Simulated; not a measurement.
# Br on Ag(111), bridge start, 2x2 cell: photoemission fingerprints

Aim: how the adsorbate changes the work function, the valence spectrum and the core levels in Br on Ag(111), bridge start, 2x2 cell.

Method: DFT, PBE, plane-wave PAW, scalar-relativistic; PAW set soft_1, in the first sound run; inputs show where later runs differ.

## (1) Starting point

The cell holds 4 atoms: 4 Ag. Cell: a = 2.934 Å, b = 2.934 Å, c = 22.188 Å, α = 90.0°, β = 90.0°, γ = 60.0°. It derives from Ag. Vacuum lies along c.

## (2) The clean face

The clean face is the reference for what the added atoms change.

Contents of input.yaml:

```yaml
crystal:
  lattice:
    - [2.9344931419, 0.0, 0.0]
    - [1.467246571, 2.5413456081, 0.0]
    - [0.0, 0.0, 22.1880108514]
  atoms:
    - { symbol: Ag, position: [0.0, 0.0, 0.661979614] }
    - { symbol: Ag, position: [0.666666667, 0.666666667, 0.553993205] }
    - { symbol: Ag, position: [0.333333333, 0.333333333, 0.446006795] }
    - { symbol: Ag, position: [0.0, 0.0, 0.338020386] }
kpoints:
  mp_grid: { grid: [18, 18, 1] }
scf:
  occupations: { method: fermi_dirac, width: 0.05 }
  n_extra_bands: 12
hamiltonian:
  xc: pbe
  pseudopotentials: { kind: paw, paw: { folder: soft_1 } }
output:
  forces: true
  write_potential: true
  volumetric_format: []
  dos:
    projected: true
    de: 0.05
    e_range: [-30, 12]
    method: { smearing: { sigma: 0.1, scheme: gaussian } }
efield:
  axis: 3
  dipole_correction: true
relax:
  f_tol: 0.03
  max_steps: 50
  constraints: [{ sites: [2, 3] }]
```

The run is started by

```sh
> dft run input.yaml --threads 8 --pin off --max-ram 40960MiB --backend cuda --events-out ev --progress --plain --runs-dir out
```

Numbers of over 12 decimals in the logs are rounded to 6 here.

Log:

```text
The last accepted step is kept in <dir> (removed where the run ends without a failure and the disk answers)
scf.n_extra_bands = 12 over 38 filled bands (N_el = 76.0): the run solves 50 bands
Engine: dft, aarch64-unknown-linux-gnu
Pseudopotentials: kind: paw
Pseudopotential: Ag, paw, valence charge 19, recommended cutoff 420 eV (normal), soft_1/Ag.paw
Functional definition: PBE
  parameter kappa = 0.804
  parameter beta = 0.066725
  exchange = pbe_x(kappa = kappa, mu = beta*pi^2/3)
  correlation = pbe_c(beta = beta)
[...]
Crystal: 4 atoms, lattice volume = 165.468 Å³
Basis set: ecut = 420 eV, 3207 PW (Γ), exchange–correlation on 40×40×300 points (8 copies of the dense FFT grid, shifted against one another)
Bands: 50, of which v1, the nominal top of the filled ones, is band 38 counted from 1 (37 counted from 0)
Symmetry: 6 space group operations
k-points: 37 of 324 (time reversal used)
Non-local potential: Ag, projectors of the file, l = 0: 3, l = 1: 2, l = 2: 2, l = 3: 1
PAW form: soft (Blöchl's): semilocal exchange-correlation on the pseudo side does not see the compensation charge
PAW one-centre angular grid: Ag, 590 points (default); XC on 64 Gauss nodes
Initial density: superposition of atomic densities (neutral atoms: chi_scale 0, normalization atom)
Initial wavefunctions: pseudopotential atomic-orbital guess
[...]
Functional: x = pbe(κ = 0.804, μ = 0.219515), c = pbe(β = 0.066725)
SCF iter   1: F=—  HF=-30362.546406 eV  |F-HF|=—  |Δ(HF+E_count)|=         —  Δρ=3.96e-2  dr2=3.02e0  ethr=3.10e-3  p=0.000 e·Å  D=1.18e-13 V/Å  ΔV_dip=-0.00 eV  dr2_dipole=3.09e-9  V_vac-E_F(+/−)=4.65/4.65 eV  ⟨swp⟩=7.5  Hψ=8021  notcnv=0  defer=73
efield: sawtooth ramp at fractional position 0.9500 (placed from the atoms, in the widest stretch of the axis that holds none; the zero of the levels goes with the place), width 0.1000; the density the first Hamiltonian is built on has a dipole p = 0.000 e·Å; the dipole correction subtracts the counter field D = 1.18e-13 V/Å, which shifts the + side's vacuum level by -0.00 eV against the − side's; the planar-averaged density in the ramp window peaks in size at 7.0e-6 e/Å³
preconditioner: auto → LDOS  [metal: Δε(μ)=0.042 eV  Ē_g=10.376 eV  σ=0.050 eV  W_gap=0.20  n_scr=16 (ndim 8)  ℏωp=19.1 eV  f_vac=0.530  D(μ)=1.59/eV (n_scr^D=8)  β→1.0]
SCF iter   2: F=—  HF=-30363.002445 eV  |F-HF|=—  |Δ(HF+E_count)|=   4.56e-1  Δρ=5.53e-2  dr2=4.16e0  ethr=3.10e-3  p=-0.000 e·Å  D=-2.34e-6 V/Å  ΔV_dip=0.00 eV  dr2_dipole=4.89e-8  V_vac-E_F(+/−)=4.55/4.55 eV  ⟨swp⟩=2.8  Hψ=4119  notcnv=0  defer=185
[...]
SCF iter   6: F=-30361.767551 eV  HF=-30361.767556 eV  |F-HF|=4.96e-6  |Δ(HF+E_count)|=   2.70e-5  Δρ=9.91e-5  dr2=1.79e-5  ethr=2.96e-8  p=0.000 e·Å  D=5.30e-7 V/Å  ΔV_dip=-0.00 eV  dr2_dipole=2.49e-11  V_vac-E_F(+/−)=4.50/4.50 eV  ⟨swp⟩=16.2  Hψ=17261  notcnv=0
SCF 1 converged in 6 iterations: F = -30361.767551 eV  dr2 = 1.79e-5
  greatest PAW one-centre occupation: 1.001 electrons in one spin orbital (limit 2), on the Ag atom at site 1 (counted from 0), in its partial waves of l = 0
relax step   1: F+E_penalty+E_count = -30361.76755093 eV  Δ(F+E_penalty+E_count) = +0.000e0 eV  max|allowed force component| = 4.263e-2 eV/Å  Δτ_max = 0.0000 Å  (6 SCF iters, dr2 threshold 2.25e-5 eV, accepted)
[...]
iter 1 solved again at ethr=1.04e-5 eV; its pass at ethr=3.10e-3 eV (dr2=7.87e-3 eV) is discarded
SCF iter   1: F=—  HF=-30361.768122 eV  |F-HF|=—  |Δ(HF+E_count)|=         —  Δρ=1.90e-3  dr2=6.03e-3  ethr=1.04e-5  p=0.000 e·Å  D=4.82e-7 V/Å  ΔV_dip=-0.00 eV  dr2_dipole=1.63e-5  V_vac-E_F(+/−)=4.49/4.49 eV  ⟨swp⟩=2.1  Hψ=6530  notcnv=0  defer=181
efield: sawtooth ramp at fractional position 0.9500 (handed on by an earlier solve), width 0.1000; the density the first Hamiltonian is built on has a dipole p = 0.000 e·Å; the dipole correction subtracts the counter field D = 4.82e-7 V/Å, which shifts the + side's vacuum level by -0.00 eV against the − side's; the planar-averaged density in the ramp window peaks in size at 7.6e-6 e/Å³
[...]
SCF 2 converged in 7 iterations: F = -30361.768053 eV  dr2 = 1.56e-8
[...]
relax step   2: F+E_penalty+E_count = -30361.76805330 eV  Δ(F+E_penalty+E_count) = -5.024e-4 eV  max|allowed force component| = 6.600e-2 eV/Å  Δτ_max = 0.0718 Å  (7 SCF iters, accepted)
[...]
SCF 3 converged in 6 iterations: F = -30361.769017 eV  dr2 = 2.42e-8
relax step   3: F+E_penalty+E_count = -30361.76901670 eV  Δ(F+E_penalty+E_count) = -9.634e-4 eV  max|allowed force component| = 5.064e-3 eV/Å  Δτ_max = 0.0285 Å  (6 SCF iters, accepted)
[...]
SCF converged after 6 iterations
Free energy (F): -30361.769017 eV
Harris-Foulkes:  -30361.769017 eV  (|F-HF|=1.13e-8)
Internal energy: -30361.758090 eV  (E = F + TS)
E sigma→0 (E₀):  -30361.763553 eV
Entropy (-TS):   -0.010927 eV (-2.732 meV/atom)
Fermi energy:    4.485186 eV
Dipole field:    D = 0.000228 V/Å  (p = 0.000208 e·Å, saw-weighted, corrected)
Work function:   Φ+ = 4.4881 eV   Φ− = 4.4931 eV
Levels:          The Fermi level and band energies are counted from a zero that moves with the ramp; work functions are not
--- Per-component energies (eV) ---
  E_band       = -1897.029474
  E_kinetic    = 1869.779885
  E_local      = -96157.169530  (includes V_loc(G=0)·N_el)
  E_nonlocal   = 127.654395
  E_hartree    = 47534.216945
  E_xc         = -634.063970
  E_vxc        = -802.197060  (∫ρ·V_xc dr)
  E_paw        = -15823.262388  (= ΣΔE_a)
  E_vpaw       = -2003.539075  (= ΣTr[D̂ρ^β])
  E_aug_tail   = 0.001589  (compensation charges beyond the density's cutoff)
  E_efield     = 0.000000  (sawtooth field / dipole correction)
  E_vefield    = 0.000315  (∫n·V_field dr)
  E_ewald      = 32721.084984
  E_smearing   = -0.010927  (= −TS)
  E_closure    = -0.000000  (closes the sum)
  Σ components = -30361.769017   (vs F -30361.769017, Δ=0.00e0)
--- Forces (eV/Å), atoms counted from 1 ---
  atom   1  Ag    -0.00000000     0.00000000    -0.00225666
  atom   2  Ag    -0.00000000     0.00000000     0.00506385
  atom   3  Ag     0.00000000    -0.00000000    -0.03921937
  atom   4  Ag     0.00000000     0.00000000     0.03637943
  max |Σ_I F_I| component: 3.28e-5 eV/Å
--- Band table (eV; the first three rows and the last of 37) ---
  k-point 0: bands = [... 34 lower, 1.2640, 1.2775, 1.2775, 1.5088, 1.5088, 3.6055, 4.8518, 8.5877, ... 8 higher]
  k-point 1: bands = [... 34 lower, 1.2177, 1.2376, 1.2772, 1.5116, 1.6674, 3.7217, 5.0219, 8.6461, ... 8 higher]
  k-point 2: bands = [... 34 lower, 1.0553, 1.1816, 1.2761, 1.5191, 1.9958, 4.0346, 5.4835, 8.8216, ... 8 higher]
  k-point 36: bands = [... 34 lower, 1.4483, 1.4498, 7.7216, 7.8933, 7.8952, 8.6880, 8.6911, 8.9941, ... 8 higher]
--- Relaxed structure (3 steps of the walk, 3 accepted, 0 SCFs on fresh bases) ---
  F+E_penalty+E_count = -30361.76901670 eV   max|allowed force component| = 5.064e-3 eV/Å
  atoms:
    - { symbol: Ag, position: [1.0925880800291961e-18, -1.0925880800291965e-18, 0.660027] }
    - { symbol: Ag, position: [0.666667, 0.666667, 0.552668] }
    - { symbol: Ag, position: [0.333333, 0.333333, 0.446006795] }
    - { symbol: Ag, position: [0.0, 0.0, 0.338020386] }
```

It took 3.5 s on 1 × NVIDIA GB200 with 8 threads of Arm Neoverse V2, shared host; peak memory 1.2 GiB; 8 s of CPU time.

Step by step:

```csv
step,energy less that of the first step (eV),largest force component (eV/Å)
1,0.0000,0.0426
2,-0.0005,0.0660
3,-0.0015,0.0051
```

Forces are held to the 6 operations that the run works with; a distortion that breaks them can't arise in this run.

The atoms that moved most (Å):

```csv
atom,dx,dy,dz,length
Ag1,0.000,0.000,-0.043,0.043
Ag2,0.000,0.000,-0.029,0.029
```

The relaxed structure:

```cif
data_structure
_symmetry_space_group_name_H-M 'P 1'
_symmetry_Int_Tables_number 1
_cell_length_a 2.9345
_cell_length_b 2.9345
_cell_length_c 22.1880
_cell_angle_alpha 90.000
_cell_angle_beta 90.000
_cell_angle_gamma 60.000
_cell_volume 165.47
loop_
_atom_site_label
_atom_site_type_symbol
_atom_site_fract_x
_atom_site_fract_y
_atom_site_fract_z
_atom_site_occupancy
Ag1 Ag 0.00000 0.00000 0.66003 1
Ag2 Ag 0.66667 0.66667 0.55267 1
Ag3 Ag 0.33333 0.33333 0.44601 1
Ag4 Ag 0.00000 0.00000 0.33802 1
```

This step gave:

```yaml
free_energy: -30361.7690 eV
energy_at_zero_smearing: -30361.7636 eV
smearing_term_ts: 0.01093 eV
fermi_energy: 4.485 eV
symmetry_operations: 6
zero_of_energy: Fermi level
share_of_occupied_states_in_no_projected_shell: 0.0094 of the occupied states in the window
dos_at_the_fermi_level: 1.374 states/eV/cell
work_function_upper_face: 4.487 eV
work_function_lower_face: 4.494 eV
```

The planar mean, electrostatic potential oscillates, so the rows of the table below give means over windows of 1 Å about each position, cut where the curve ends. Its maxima inside the range that stand out by 2 % of the span (Å: eV): 8.7: 1.06, 11.1: 0.938, 13.5: 1.01. Its minima: 7.4: -9.57, 9.9: -9.72, 12.3: -9.73, 14.6: -9.58.

From the Fermi level. Table of planar mean, electrostatic potential by z; means over each step:

z (Å), planar mean, electrostatic potential (eV) and a bar from the least value:
```
        0       4.49 ##############################
        1       4.49 ##############################
        2       4.49 ##############################
        3       4.49 ##############################
        4       4.49 ##############################
        5       4.39 ##############################
        6       3.25 ###########################
        7      -6.15 ######
        8      -6.21 ######
        9      -2.39 ###############
       10      -9.03 
       11      -1.23 #################
       12      -8.29 ##
       13      -3.96 ###########
       14      -4.76 #########
       15      -7.48 ###
       16       2.58 ##########################
       17       4.34 ##############################
       18       4.48 ##############################
       19       4.49 ##############################
       20       4.49 ##############################
       21       4.49 ##############################
       22       4.49 ##############################
```

The spectra weight each projected shell by its atomic cross section (Dirac–Hartree–Slater) and angular factor, for linear light with the analyser at 54.7° from the polarisation. Broadening, on top of any smearing of the DOS itself: a Gaussian of 0.35 eV and a Lorentzian of 0.05 eV plus 0.05 times the binding energy (full widths), Fermi edge at 300 K. Each atom is damped by exp[−depth/(λ cos θ)], θ = 75° from the normal, λ from the universal curve. Curves are cut 10 eV under the photon energy, above any shell that the free atom's threshold puts out of reach, or at the lower edge of the window: 8.8 eV at 21.2 eV, 8.8 eV at 100 eV, 8.8 eV at 1486.7 eV, 8.8 eV at 5950 eV and 8.8 eV at 9251.7 eV. Dipole terms alone, which is rough above 3 keV; no background, satellites or final-state effects.

How the area divides among the shells (%):

```csv
shell,21.2 eV,100 eV,1486.7 eV,5950 eV,9251.7 eV
Ag 5s,0.1,2.7,1.3,7.3,13.7
Ag 4d,99.9,97.2,98.6,92.5,86.0
```

At the Fermi level the DOS is 1.37 states/eV a cell.

## (3) Relaxing the atoms

System of this step: Ag16Br. The cell holds 17 atoms: 1 Br and 16 Ag. Cell: a = 5.869 Å, b = 5.869 Å, c = 24.238 Å, α = 90.0°, β = 90.0°, γ = 60.0°. It derives from Ag. How the cell was made: adsorbate; added: Br; site: bridge; coverage 0.25 monolayer; cell: 2x2; on one face. Regions: ad, 1 atom (1 Br); L1, 4 atoms (4 Ag); L2, 4 atoms (4 Ag); L3, 4 atoms (4 Ag); rest, 4 atoms (4 Ag). Vacuum lies along c.

The cut or typed positions aren't at rest, and spectra shift with geometry, so the relaxation comes first. 8 atoms are held to stand for the bulk. A dipole correction cancels the field between unlike faces.

Contents of input.yaml:

```yaml
crystal:
  lattice:
    - [5.8689862838, 0.0, 0.0]
    - [2.9344931419, 5.0826912163, 0.0]
    - [0.0, 0.0, 24.2380108514]
  atoms:
    - { symbol: Br, position: [0.250924172, 0.0, 0.690568667] }
    - { symbol: Ag, position: [0.0, 0.0, 0.60599077] }
    - { symbol: Ag, position: [0.5, 0.0, 0.60599077] }
    - { symbol: Ag, position: [0.0, 0.5, 0.60599077] }
    - { symbol: Ag, position: [0.5, 0.5, 0.60599077] }
    - { symbol: Ag, position: [0.833333333, 0.333333333, 0.507137624] }
    - { symbol: Ag, position: [0.333333333, 0.333333333, 0.507137624] }
    - { symbol: Ag, position: [0.833333333, 0.833333333, 0.507137624] }
    - { symbol: Ag, position: [0.333333333, 0.833333333, 0.507137624] }
    - { symbol: Ag, position: [0.166666667, 0.166666667, 0.408284478] }
    - { symbol: Ag, position: [0.666666667, 0.166666667, 0.408284478] }
    - { symbol: Ag, position: [0.166666667, 0.666666667, 0.408284478] }
    - { symbol: Ag, position: [0.666666667, 0.666666667, 0.408284478] }
    - { symbol: Ag, position: [0.0, 0.0, 0.309431333] }
    - { symbol: Ag, position: [0.5, 0.0, 0.309431333] }
    - { symbol: Ag, position: [0.0, 0.5, 0.309431333] }
    - { symbol: Ag, position: [0.5, 0.5, 0.309431333] }
kpoints:
  mp_grid: { grid: [6, 6, 1] }
scf:
  occupations: { method: fermi_dirac, width: 0.05 }
  n_extra_bands: 14
hamiltonian:
  xc: pbe
  pseudopotentials: { kind: paw, paw: { folder: soft_1 } }
output:
  forces: true
  write_potential: true
  volumetric_format: []
efield:
  axis: 3
  dipole_correction: true
relax:
  f_tol: 0.03
  max_steps: 45
  constraints: [{ sites: [9, 10, 11, 12, 13, 14, 15, 16] }]
```

Log:

```text
[...]
concurrent solve slots: 7 of 8 are kept, ahead of what memory takes: no pass of the eigensolver takes more rounds on 7
[...]
Crystal: 17 atoms, lattice volume = 723.026 Å³
Basis set: ecut = 420 eV, 14037 PW (Γ), exchange–correlation on 80×80×360 points (8 copies of the dense FFT grid, shifted against one another)
Bands: 170, of which v1, the nominal top of the filled ones, is band 156 counted from 1 (155 counted from 0)
Symmetry: 1 space group operations
[...]
k-points: 20 of 36 (time reversal used)
[...]
SCF iter   1: F=—  HF=-124234.714922 eV  |F-HF|=—  |Δ(HF+E_count)|=         —  Δρ=3.86e-2  dr2=1.29e1  ethr=3.10e-3  p=-0.000 e·Å  D=-7.36e-7 V/Å  ΔV_dip=0.00 eV  dr2_dipole=2.17e-1  V_vac-E_F(+/−)=4.71/4.71 eV  ⟨swp⟩=6.3  Hψ=13478  notcnv=0  defer=11
[...]
SCF iter   2: F=—  HF=-124235.837744 eV  |F-HF|=—  |Δ(HF+E_count)|=    1.12e0  Δρ=5.12e-2  dr2=1.53e1  ethr=3.10e-3  p=-0.082 e·Å  D=-2.05e-2 V/Å  ΔV_dip=0.50 eV  dr2_dipole=2.73e-2  V_vac-E_F(+/−)=5.04/4.54 eV  ⟨swp⟩=2.8  Hψ=7757  notcnv=0  defer=111
[...]
SCF iter   8: F=-124231.348389 eV  HF=-124231.348389 eV  |F-HF|=1.09e-7  |Δ(HF+E_count)|=   2.37e-6  Δρ=1.78e-5  dr2=3.23e-6  ethr=7.23e-9  p=-0.102 e·Å  D=-2.56e-2 V/Å  ΔV_dip=0.62 eV  dr2_dipole=2.06e-11  V_vac-E_F(+/−)=5.07/4.45 eV  ⟨swp⟩=12.0  Hψ=33922  notcnv=0
SCF 1 converged in 8 iterations: F = -124231.348389 eV  dr2 = 3.23e-6
[...]
relax step   1: F+E_penalty+E_count = -124231.34838908 eV  Δ(F+E_penalty+E_count) = +0.000e0 eV  max|allowed force component| = 1.457e0 eV/Å  Δτ_max = 0.0000 Å  (8 SCF iters, dr2 threshold 2.25e-5 eV, accepted)
[...]
SCF 2 converged in 5 iterations: F = -124231.488812 eV  dr2 = 2.08e-5
[...]
SCF 3 converged in 6 iterations: F = -124231.508830 eV  dr2 = 7.50e-7
[...]
SCF 4 converged in 7 iterations: F = -124231.514220 eV  dr2 = 9.94e-9
[...]
SCF 5 converged in 5 iterations: F = -124231.532662 eV  dr2 = 1.10e-6
[...]
SCF 6 converged in 5 iterations: F = -124231.560370 eV  dr2 = 1.53e-6
[...]
SCF 7 converged in 5 iterations: F = -124231.574786 eV  dr2 = 9.29e-7
[...]
SCF 8 converged in 6 iterations: F = -124231.577170 eV  dr2 = 5.57e-8
[...]
SCF converged after 6 iterations
[...]
--- Relaxed structure (8 steps of the walk, 8 accepted, 0 SCFs on fresh bases) ---
  F+E_penalty+E_count = -124231.57717049 eV   max|allowed force component| = 1.364e-2 eV/Å
  atoms:
    - { symbol: Br, position: [0.168009, 0.163840, 0.693730] }
    - { symbol: Ag, position: [-0.000909204, -0.00649237, 0.604720] }
    - { symbol: Ag, position: [0.507294, -0.00650452, 0.604709] }
    - { symbol: Ag, position: [-0.00105322, 0.502001, 0.604386] }
    - { symbol: Ag, position: [0.501985, 0.495919, 0.600267] }
    - { symbol: Ag, position: [0.836643, 0.329917, 0.505393] }
    - { symbol: Ag, position: [0.333368, 0.329920, 0.505395] }
    - { symbol: Ag, position: [0.834266, 0.831407, 0.508164] }
    - { symbol: Ag, position: [0.333366, 0.833193, 0.505492] }
    - { symbol: Ag, position: [0.166666667, 0.166667, 0.408284] }
    - { symbol: Ag, position: [0.666667, 0.166667, 0.408284] }
    - { symbol: Ag, position: [0.166667, 0.666667, 0.408284] }
    - { symbol: Ag, position: [0.666666667, 0.666667, 0.408284] }
    - { symbol: Ag, position: [0.0, 0.0, 0.309431333] }
    - { symbol: Ag, position: [0.5, 0.0, 0.309431333] }
    - { symbol: Ag, position: [-5.551115123125783e-17, 0.500000, 0.309431333] }
    - { symbol: Ag, position: [0.5, 0.500000, 0.309431333] }
```

The job ended after 11 s (1 × NVIDIA GB200 with 8 threads; peak memory 1.5 GiB; 35 s of CPU time).

Relaxation path:

```csv
step,energy less that of the first step (eV),largest force component (eV/Å)
1,0.0000,1.4573
2,-0.1404,0.2552
3,-0.1604,0.0386
4,-0.1658,0.1510
5,-0.1843,0.1824
6,-0.2120,0.1007
7,-0.2264,0.0470
8,-0.2288,0.0136
```

The atoms that moved most (Å):

```csv
atom,dx,dy,dz,length
Br1,-0.006,0.833,0.077,0.836
Ag5,0.000,-0.021,-0.139,0.140
Ag2,-0.024,-0.033,-0.031,0.051
Ag3,0.024,-0.033,-0.031,0.051
Ag7,-0.010,-0.017,-0.042,0.047
Ag6,0.009,-0.017,-0.042,0.047
Ag4,0.000,0.010,-0.039,0.040
Ag9,0.000,-0.001,-0.040,0.040
```

Numbers from this step:

* free energy: -124231.5772 eV
* energy at zero smearing: -124231.5567 eV
* smearing term TS: 0.04085 eV
* Fermi energy: 3.808 eV
* symmetry operations: 1
* work function, upper face: 5.361 eV
* work function, lower face: 4.472 eV

The relaxation ends 13 meV an atom lower, with a largest force component of 0.014 eV/Å on the free atoms. For the work function, upper face, step 2 gave 4.49 eV; this run, with 17 atoms, gives 5.36 eV (+19 %).

(Continued in part 2 of 4.)

[Logs are printed without paths, hosts, clocks, repeated set-up lines and the standing remarks that a program may print on its own settings, such as how far it seeks lower states.]

[Hosts, paths, dates, database ids (printed as entryN), source tags and the programs' standing remarks are cut or masked in the printed files.]

[Maps of the electrostatic potential energy from the program leave out the sawtooth potential of an applied field or a dipole correction, so their vacuum need not be flat; work functions include it.]
